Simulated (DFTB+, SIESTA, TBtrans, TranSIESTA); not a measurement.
## Green-function transport: tolanedithiolate between two C chains (relaxed at zero bias, lead layers held)

Aim: how much does the transmission of tolanedithiolate between two C chains (relaxed at zero bias, lead layers held) hang on the level of theory, and what does each level cost? The current runs along the third cell vector; the first and last atoms are layers of the leads.

Calculated with SIESTA 5.4.2, TranSIESTA 5.4.2, TBtrans 5.4.2, DFTB+ 25.1 with libNEGF and DFTB+ 25.1; PBE, numerical atomic orbitals (DZP), PseudoDojo norm-conserving files converted to PSML; other levels are named step by step, in the first sound run; inputs show where later runs differ.

## (1) The structure

The cell holds 40 atoms: 30 C, 2 S and 8 H. Its edges and angles: a = 11.603 Å, b = 12.444 Å, c = 34.735 Å, α = 90.0°, β = 90.0°, γ = 90.0°. Regions: left electrode layer, 6 atoms (6 C); scattering region, 28 atoms (18 C, 2 S and 8 H); right electrode layer, 6 atoms (6 C). Vacuum lies along a and b. The structure's axis is c.

## (2) Relaxing the channel

Contact distances set the coupling to the leads, so they are relaxed before any transport step; the lead layers are held so that they stay copies of the electrode cell.

RELAX.fdf reads:

```
SystemLabel RELAX
NumberOfAtoms 40
NumberOfSpecies 3
%block ChemicalSpeciesLabel
  1 6 C
  2 16 S
  3 1 H
%endblock ChemicalSpeciesLabel
LatticeConstant 1.0 Ang
%block LatticeVectors
  11.602831 0.000000 0.000000
  0.000000 12.444446 0.000000
  0.000000 0.000000 34.734549
%endblock LatticeVectors
AtomicCoordinatesFormat Ang
%block AtomicCoordinatesAndAtomicSpecies
  5.801416 6.222223 0.640000 1
  5.801416 6.222223 1.920000 1
  5.801416 6.222223 3.200000 1
  5.801416 6.222223 4.480000 1
  5.801416 6.222223 5.760000 1
  5.801416 6.222223 7.040000 1
  5.801416 6.222223 8.320000 1
  5.801416 6.222223 9.600000 1
  5.066952 5.192530 10.809461 2
  7.401877 5.744856 12.480560 3
  5.300104 5.230754 12.572528 1
  3.250000 4.697712 13.010362 3
  6.550458 5.529887 13.121376 1
  4.227601 4.940723 13.420500 1
  6.723801 5.549440 14.508912 1
  4.400099 4.960300 14.807877 1
  7.701596 5.783554 14.923661 3
  5.648346 5.265904 15.352940 1
  3.556183 4.734116 15.455453 3
  5.826014 5.285617 16.771592 1
  5.975763 5.302039 17.963497 1
  6.154373 5.321327 19.382036 1
  6.759398 3.250000 19.500686 3
  5.599058 7.399045 19.588889 3
  6.568836 4.168414 20.051108 1
  5.917550 6.494236 20.101468 1
  6.744063 4.188443 21.438131 1
  6.092728 6.513432 21.488772 1
  7.070339 3.283250 21.945226 3
  5.911607 7.438366 22.030500 3
  6.501503 5.358837 22.162497 1
  6.737678 5.371284 23.925493 2
  5.801416 6.222223 25.134549 1
  5.801416 6.222223 26.414549 1
  5.801416 6.222223 27.694549 1
  5.801416 6.222223 28.974549 1
  5.801416 6.222223 30.254549 1
  5.801416 6.222223 31.534549 1
  5.801416 6.222223 32.814549 1
  5.801416 6.222223 34.094549 1
%endblock AtomicCoordinatesAndAtomicSpecies
XC.Functional GGA
XC.Authors PBE
PAO.BasisSize DZP
PAO.EnergyShift 0.01 Ry
PAO.SplitNorm 0.15
Mesh.Cutoff 250 Ry
ElectronicTemperature 800 K
Spin non-polarized
MaxSCFIterations 100
SCF.MustConverge false
SCF.DM.Tolerance 0.0002
SCF.H.Tolerance 0.002 eV
SCF.Mixer.Method Pulay
SCF.Mixer.Weight 0.1
SCF.Mixer.History 10
WriteMullikenPop 1
%block kgrid.MonkhorstPack
  1 0 0 0.0
  0 1 0 0.0
  0 0 3 0.0
%endblock kgrid.MonkhorstPack
MD.TypeOfRun Broyden
MD.Steps 40
MD.MaxForceTol 0.05 eV/Ang
MD.MaxDispl 0.15 Ang
Geometry.Must.Converge false
WriteForces true
WriteMDXmol true
%block Geometry.Constraints
  atom [1 -- 6]
  atom [35 -- 40]
%endblock Geometry.Constraints
```

Started as:

```bash
OMP_NUM_THREADS=1 mpirun -n 2 siesta RELAX.fdf > relax.out
```

Log:

```text
[set-up: chosen lines alone; mixer, timer, moment and ruler lines and repeats of a warning are left out throughout]
                           *  WELCOME TO SIESTA  *
reinit: Reading from file RELAX.fdf
reinit: System Label: RELAX
%block PAO.Basis                 # Define Basis set
# WARNING: This information might be incomplete!
C                     2                    # Species label, number of l-shells
 n=2   0   2                         # n, l, Nzeta
   4.484      3.048
   1.000      1.000
 n=2   1   2 P   1                   # n, l, Nzeta, Polarization, NzetaPol
   5.436      3.692
   1.000      1.000
S                     2                    # Species label, number of l-shells
 n=3   0   2                         # n, l, Nzeta
   4.449      3.085
   1.000      1.000
 n=3   1   2 P   1                   # n, l, Nzeta, Polarization, NzetaPol
   5.501      3.851
   1.000      1.000
H                     1                    # Species label, number of l-shells
 n=1   0   2 P   1                   # n, l, Nzeta, Polarization, NzetaPol
   5.233      3.529
   1.000      1.000
%endblock PAO.Basis
siesta: System type = chain
initatomlists: Number of atoms, orbitals, and projectors:     40   456   316
redata: Spin configuration                          = none
redata: Mesh Cutoff                                 =   250.0000 Ry
redata: Max. number of SCF Iter                     =      100
Total number of electrons:   140.000000
siesta: k-grid: Number of k-points = 2
  [ 1 -- 6 ]
  [ 35 -- 40 ]
                        Begin Broyden opt. move =      0
Attempting to read DM from file... Failed...
InitMesh: MESH = 120 x 120 x 360 = 5184000
InitMesh: Mesh cutoff (required, used) =   250.000   256.988 Ry
[...]
iscf     Eharris(eV)        E_KS(eV)     FreeEng(eV)     dDmax    Ef(eV) dHmax(eV)
   scf:    1    -5587.971830    -5589.328808    -5589.336982  1.933535 -5.734446 11.064899
   scf:    2    -5609.112803    -5603.101290    -5603.104498  0.223121 -5.477351  5.161384
   scf:    3    -5606.661853    -5605.003752    -5605.006609  0.036322 -5.295922  4.156804
   scf:    4    -5608.074378    -5607.161318    -5607.163995  0.075407 -4.704782  1.555903
   scf:    5    -5607.608694    -5607.438115    -5607.441039  0.026646 -4.453956  1.056889
   scf:    6    -5607.548275    -5607.528343    -5607.531525  0.018305 -4.330273  0.355271
   scf:    7    -5607.550547    -5607.543390    -5607.546546  0.004119 -4.311297  0.117388
   scf:    8    -5607.548601    -5607.546296    -5607.549449  0.001270 -4.301258  0.084912
   scf:    9    -5607.548277    -5607.547407    -5607.550560  0.000906 -4.296039  0.052083
   scf:   10    -5607.547848    -5607.547738    -5607.550882  0.000894 -4.300111  0.039033
   scf:   11    -5607.548301    -5607.548066    -5607.551215  0.000937 -4.299549  0.011560
   scf:   12    -5607.548130    -5607.548107    -5607.551263  0.000573 -4.301144  0.005574
[... 82 or more further cycles, with the geometry moves between them ...]
   scf:    4    -5609.107846    -5609.107838    -5609.110661  0.000072 -4.323973  0.002491
   scf:    5    -5609.107843    -5609.107841    -5609.110664  0.000042 -4.323974  0.001236
SCF Convergence by DM+H criterion
max |DM_out - DM_in|         :     0.0000422129
max |H_out - H_in|      (eV) :     0.0012363267
SCF cycle converged after 5 iterations
[...]
siesta: E_KS(eV) =            -5609.1078
[...]
Max    0.062845    constrained
[...]
Begin Broyden opt. move =     25
[...]
InitMesh: MESH = 120 x 120 x 360 = 5184000
InitMesh: Mesh cutoff (required, used) =   250.000   256.988 Ry
[...]
iscf     Eharris(eV)        E_KS(eV)     FreeEng(eV)     dDmax    Ef(eV) dHmax(eV)
   scf:    1    -5609.116443    -5609.113466    -5609.116279  0.002488 -4.323228  0.076472
   scf:    2    -5609.063629    -5609.097734    -5609.100524  0.005591 -4.319433  0.512645
   scf:    3    -5609.115542    -5609.113812    -5609.116623  0.004927 -4.322884  0.007836
   scf:    4    -5609.113827    -5609.113821    -5609.116633  0.000052 -4.322963  0.002449
   scf:    5    -5609.113826    -5609.113824    -5609.116637  0.000065 -4.323031  0.001039
SCF Convergence by DM+H criterion
max |DM_out - DM_in|         :     0.0000653223
max |H_out - H_in|      (eV) :     0.0010392015
SCF cycle converged after 5 iterations
[...]
siesta: E_KS(eV) =            -5609.1138
[...]
[... cut ...]
[...]
Begin Broyden opt. move =     26
[...]
InitMesh: MESH = 120 x 120 x 360 = 5184000
InitMesh: Mesh cutoff (required, used) =   250.000   256.988 Ry
[...]
iscf     Eharris(eV)        E_KS(eV)     FreeEng(eV)     dDmax    Ef(eV) dHmax(eV)
   scf:    1    -5609.116578    -5609.117795    -5609.120607  0.001488 -4.322079  0.046724
   scf:    2    -5609.102460    -5609.112952    -5609.115751  0.003112 -4.321126  0.307566
   scf:    3    -5609.118412    -5609.117899    -5609.120710  0.002749 -4.322081  0.005725
   scf:    4    -5609.117903    -5609.117901    -5609.120713  0.000032 -4.322190  0.002104
   scf:    5    -5609.117903    -5609.117903    -5609.120714  0.000036 -4.322308  0.000668
SCF Convergence by DM+H criterion
max |DM_out - DM_in|         :     0.0000360083
max |H_out - H_in|      (eV) :     0.0006683596
SCF cycle converged after 5 iterations
[...]
siesta: E_KS(eV) =            -5609.1179
[...]
Max    0.046544    constrained
[...]
outcoor: Relaxed atomic coordinates (Ang):
[...]
siesta: Final energy (eV):
siesta:  Band Struct. =   -1757.786988
siesta:       Kinetic =    3607.718901
siesta:       Hartree =   10486.852870
siesta:         Edftu =       0.000000
siesta:       Eso     =       0.000000
siesta:    Ext. field =       0.000000
siesta:         Exch. =   -1801.047998
siesta:         Corr. =    -165.733387
siesta:     Bulk bias =       0.000000
siesta:   Exch.-corr. =   -1966.781385
siesta:  Ion-electron =  -24205.196391
siesta:       Ion-ion =    6468.288102
siesta:       Ekinion =       0.000000
siesta: D3 dispersion =       0.000000
siesta:         Total =   -5609.117903
siesta:         Fermi =      -4.322308
[...]
WARNING: BASIS_ENTHALPY and BASIS_HARRIS_ENTHALPY files are deprecated. They will be removed in future releases.
[...]
Job completed
Job completed
```

Elapsed: 18 min, on 2 MPI ranks of Intel Xeon Platinum 8259CL at 2.50GHz (Skylake/Cascade Lake), shared host; peak memory 1.1 GiB.

Step by step:

```
step  energy less that of the first step (eV)
   1                                   0.0000
   4                                  -0.9749
   7                                  -1.2008
   9                                  -1.3245
  12                                  -1.4753
  15                                  -1.5183
  18                                  -1.5360
  20                                  -1.5415
  23                                  -1.5493
  26                                  -1.5657
```

The atoms that moved most (Å):

```
atom      dx      dy      dz  length
  C8  -0.101  -0.305   0.048   0.325
 C33   0.212  -0.209  -0.050   0.302
 S32   0.179  -0.234   0.056   0.300
  S9  -0.245  -0.155  -0.043   0.293
  C7  -0.064  -0.157   0.044   0.175
 C34   0.125  -0.099  -0.045   0.166
 H10   0.036   0.087  -0.127   0.158
 H30  -0.073   0.050   0.125   0.153
```

Final coordinates:

```xyz
40
Lattice="11.6028 0.0000 0.0000 0.0000 12.4444 0.0000 0.0000 0.0000 34.7345" Properties=species:S:1:pos:R:3
C     5.8014    6.2222    0.6400
C     5.8014    6.2222    1.9200
C     5.8014    6.2222    3.2000
C     5.8014    6.2222    4.4800
C     5.8014    6.2222    5.7600
C     5.8014    6.2222    7.0400
C     5.7372    6.0654    8.3637
C     5.7001    5.9177    9.6482
S     4.8219    5.0371   10.7663
H     7.4380    5.8314   12.3537
C     5.3054    5.3007   12.4690
H     3.2327    4.7510   12.9132
C     6.5797    5.6005   13.0178
C     4.2288    4.9852   13.3454
C     6.7530    5.5913   14.4201
C     4.4075    4.9712   14.7388
H     7.7472    5.8170   14.8556
C     5.6776    5.2826   15.3104
H     3.5539    4.7278   15.4021
C     5.8550    5.2994   16.7435
C     5.9857    5.3351   17.9839
C     6.1441    5.3537   19.4192
H     6.7753    3.2542   19.5508
H     5.5693    7.4502   19.6511
C     6.5679    4.1836   20.1171
C     5.8820    6.5314   20.1870
C     6.7104    4.1980   21.5149
C     6.0314    6.5524   21.5920
H     7.0325    3.2791   22.0488
H     5.8387    7.4886   22.1551
C     6.4431    5.3747   22.2693
S     6.9162    5.1371   23.9810
C     6.0132    6.0135   25.0841
C     5.9266    6.1229   26.3695
C     5.8014    6.2222   27.6945
C     5.8014    6.2222   28.9745
C     5.8014    6.2222   30.2545
C     5.8014    6.2222   31.5345
C     5.8014    6.2222   32.8145
C     5.8014    6.2222   34.0945
```

This step gave:

```
free energy                            : -5609.1207 eV
Fermi energy                           : -4.322 eV
orbitals                               : 456
largest force component on a free atom : 0.04654 eV/Å
geometry steps                         : 27
```

The path lists 10 of the run's 27 geometries, picked evenly, with step numbers rebuilt afterwards that can be off by one. From the first geometry to the last the energy changes by -1.57 eV.

## (3) The electrode

This step: PBE, numerical atomic orbitals (DZP), PseudoDojo norm-conserving files converted to PSML; periodic bulk run (SIESTA 5.4.2).

System of this step: principal layer of the lead. The cell holds 6 atoms: 6 C. Cell: a = 11.603 Å, b = 12.444 Å, c = 7.680 Å, α = 90.0°, β = 90.0°, γ = 90.0°. Vacuum lies along a and b. The structure's axis is c.

First the electrode alone: a periodic run of one principal layer, saved for the self-energies. Its Fermi level is the reference for all that follows.

ELEC.fdf reads:

```
SystemLabel ELEC
NumberOfAtoms 6
NumberOfSpecies 3
%block ChemicalSpeciesLabel
  1 6 C
  2 16 S
  3 1 H
%endblock ChemicalSpeciesLabel
LatticeConstant 1.0 Ang
%block LatticeVectors
  11.602831 0.000000 0.000000
  0.000000 12.444446 0.000000
  0.000000 0.000000 7.680000
%endblock LatticeVectors
AtomicCoordinatesFormat Ang
%block AtomicCoordinatesAndAtomicSpecies
  5.801416 6.222223 0.640000 1
  5.801416 6.222223 1.920000 1
  5.801416 6.222223 3.200000 1
  5.801416 6.222223 4.480000 1
  5.801416 6.222223 5.760000 1
  5.801416 6.222223 7.040000 1
%endblock AtomicCoordinatesAndAtomicSpecies
XC.Functional GGA
XC.Authors PBE
PAO.BasisSize DZP
PAO.EnergyShift 0.01 Ry
PAO.SplitNorm 0.15
Mesh.Cutoff 250 Ry
ElectronicTemperature 300 K
Spin non-polarized
MaxSCFIterations 200
SCF.MustConverge true
SCF.DM.Tolerance 0.0001
SCF.H.Tolerance 0.001 eV
SCF.Mixer.Method Pulay
SCF.Mixer.Weight 0.1
SCF.Mixer.History 10
WriteMullikenPop 1
%block kgrid.MonkhorstPack
  1 0 0 0.0
  0 1 0 0.0
  0 0 40 0.0
%endblock kgrid.MonkhorstPack
Diag.ParallelOverK true
TS.HS.Save true
TS.DE.Save true
```

Started as:

```bash
OMP_NUM_THREADS=1 mpirun -n 2 siesta ELEC.fdf > dzp.lead.out
```

Log:

```text
[set-up: chosen lines alone; mixer, timer, moment and ruler lines and repeats of a warning are left out throughout]
                           *  WELCOME TO SIESTA  *
reinit: Reading from file ELEC.fdf
reinit: System Label: ELEC
%block PAO.Basis                 # Define Basis set
# WARNING: This information might be incomplete!
C                     2                    # Species label, number of l-shells
 n=2   0   2                         # n, l, Nzeta
   4.484      3.048
   1.000      1.000
 n=2   1   2 P   1                   # n, l, Nzeta, Polarization, NzetaPol
   5.436      3.692
   1.000      1.000
S                     2                    # Species label, number of l-shells
 n=3   0   2                         # n, l, Nzeta
   4.449      3.085
   1.000      1.000
 n=3   1   2 P   1                   # n, l, Nzeta, Polarization, NzetaPol
   5.501      3.851
   1.000      1.000
H                     1                    # Species label, number of l-shells
 n=1   0   2 P   1                   # n, l, Nzeta, Polarization, NzetaPol
   5.233      3.529
   1.000      1.000
%endblock PAO.Basis
siesta: System type = chain
initatomlists: Number of atoms, orbitals, and projectors:      6    78    48
redata: Spin configuration                          = none
redata: Mesh Cutoff                                 =   250.0000 Ry
redata: Max. number of SCF Iter                     =      200
Total number of electrons:    24.000000
siesta: k-grid: Number of k-points = 21
Attempting to read DM from file... Failed...
InitMesh: MESH = 120 x 120 x 80 = 1152000
InitMesh: Mesh cutoff (required, used) =   250.000   256.988 Ry
[...]
iscf     Eharris(eV)        E_KS(eV)     FreeEng(eV)     dDmax    Ef(eV) dHmax(eV)
   scf:    1     -981.217827     -973.692736     -973.696421  1.930714 -6.344990  3.855190
   scf:    2     -973.997859     -973.847353     -973.851038  0.010754 -6.099251  3.276444
   scf:    3     -974.534940     -974.262657     -974.266338  0.067537 -4.744876  0.082888
   scf:    4     -974.116835     -974.200788     -974.204471  0.031220 -5.406335  1.294021
   scf:    5     -974.304233     -974.263084     -974.266765  0.028287 -4.822237  0.020331
mix: Pulay -- inversion failed, > SVD [rank/size] 2 / 4
   scf:    6     -974.263105     -974.263097     -974.266778  0.000471 -4.812543  0.000454
   scf:    7     -974.263097     -974.263097     -974.266778  0.000014 -4.812586  0.000469
SCF Convergence by DM+H criterion
max |DM_out - DM_in|         :     0.0000139157
max |H_out - H_in|      (eV) :     0.0004687520
SCF cycle converged after 7 iterations
[...]
siesta: E_KS(eV) =             -974.2631
[...]
Max    0.004303    constrained
[...]
siesta: Final energy (eV):
siesta:  Band Struct. =    -314.062622
siesta:       Kinetic =     656.701465
siesta:       Hartree =    1583.702196
siesta:         Edftu =       0.000000
siesta:       Eso     =       0.000000
siesta:    Ext. field =       0.000000
siesta:         Exch. =    -314.770062
siesta:         Corr. =     -28.551785
siesta:     Bulk bias =       0.000000
siesta:   Exch.-corr. =    -343.321847
siesta:  Ion-electron =   -3764.610802
siesta:       Ion-ion =     893.265892
siesta:       Ekinion =       0.000000
siesta: D3 dispersion =       0.000000
siesta:         Total =    -974.263097
siesta:         Fermi =      -4.812586
[...]
WARNING: BASIS_ENTHALPY and BASIS_HARRIS_ENTHALPY files are deprecated. They will be removed in future releases.
[...]
Mulliken Atomic Populations:
Atom #   charge [q] valence [e]  Species
     1     0.000026    3.999974  C
     2    -0.000051    4.000051  C
     3     0.000026    3.999974  C
     4     0.000026    3.999974  C
     5    -0.000051    4.000051  C
     6     0.000026    3.999974  C
--------------------
 Total    -0.000000
[...]
Job completed
Job completed
```

Elapsed: 10 s, on 2 MPI ranks; peak memory 0.48 GiB.

Numbers from this step:

```yaml
free_energy: -974.2668 eV
fermi_energy: -4.813 eV
orbitals: 78
largest_coupling_past_the_next_principal_layer: 0 eV
```

SIESTA lists orbital radii in bohr. The longest on the lead's atoms, 5.44 bohr, is 2.88 Å, so two such orbitals overlap up to 5.75 Å; the nearest atoms of layers two apart are 8.96 Å apart. The projectors of the pseudopotentials let the Hamiltonian reach a little farther than the overlap.

The open system couples each principal layer to its neighbours alone. The stored Hamiltonian has no element past the next layer.

(Part 1 of 5 ends here.)

[Logs are printed without paths, hosts, clocks, repeated set-up lines and the standing remarks that a program may print on its own settings, such as how far it seeks lower states.]

[Hosts, paths, dates, database ids (printed as entryN), source tags and the programs' standing remarks are cut or masked in the printed files.]

[The hand estimate by Mott's formula is printed only where it lies within 25 % of the full integral.]
